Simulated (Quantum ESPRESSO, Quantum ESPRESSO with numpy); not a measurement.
# Calculated records

```
Band extrema and thermoelectric coefficients of AlGa3As4 (ordered alloy, x = 0.7
1.0
     5.66193    0.00000    0.00000
     0.00000    5.66193    0.00000
     0.00000    0.00000    5.66193
Ga Al As
3 1 4
Direct
  0.00000 0.00000 0.50000
  0.00000 0.50000 0.00000
  0.50000 0.00000 0.00000
  0.50000 0.50000 0.50000
  0.25010 0.25010 0.74990
  0.25010 0.74990 0.25010
  0.74990 0.25010 0.25010
  0.74990 0.74990 0.74990
# method: DFT PBEsol, scalar-relativistic, plane waves, GBRV ultrasoft pseudopotentials
# program: Quantum ESPRESSO 7.5 and Quantum ESPRESSO with numpy post-processing
# settings of one run: cutoff 45 Ry, 4×4×4 k-mesh, fixed occupations, SCF threshold 1.00e-11 Ry
# cost: 6 runs, 7.6 min in all on 4 MPI ranks of Intel Xeon Platinum 8375C at 2.90GHz (Ice Lake), shared host (the runs of this entry)
# notes: The structure was built from a prototype and need not be the compound’s stable phase. The valence top is 3-fold degenerate, so holes have several branches whose masses depend on direction. Spin–orbit coupling, left out here, would split a branch off, which lowers the hole density of states and the p-type Seebeck coefficient. Semilocal functionals usually give gaps that are too small, and light masses that are too light along with them. Spin–orbit coupling is left out, which can shift and split bands of the heavier elements.
# gap: 0.756 eV, direct
# valence-band maximum: Γ
# conduction-band minimum: Γ
# electron masses (mₑ): 0.0486, 0.0486, 0.0486
# hole masses along [100], from the top branch down (mₑ): 0.382, 0.382, 0.0471
# hole masses along [111], from the top branch down (mₑ): 0.93, 0.93, 0.0411
# Seebeck coefficient at 300 K, p-type 1e19 cm⁻³ (x, y, z): 346, 346, 346 µV/K
```

[Launcher and loader lines and one remark on files are left out of these logs.]

[Logs are printed without paths, hosts, clocks, repeated set-up lines and the standing remarks that a program may print on its own settings, such as how far it seeks lower states.]

[Hosts, paths, dates, database ids (printed as entryN), source tags and the programs' standing remarks are cut or masked in the printed files.]
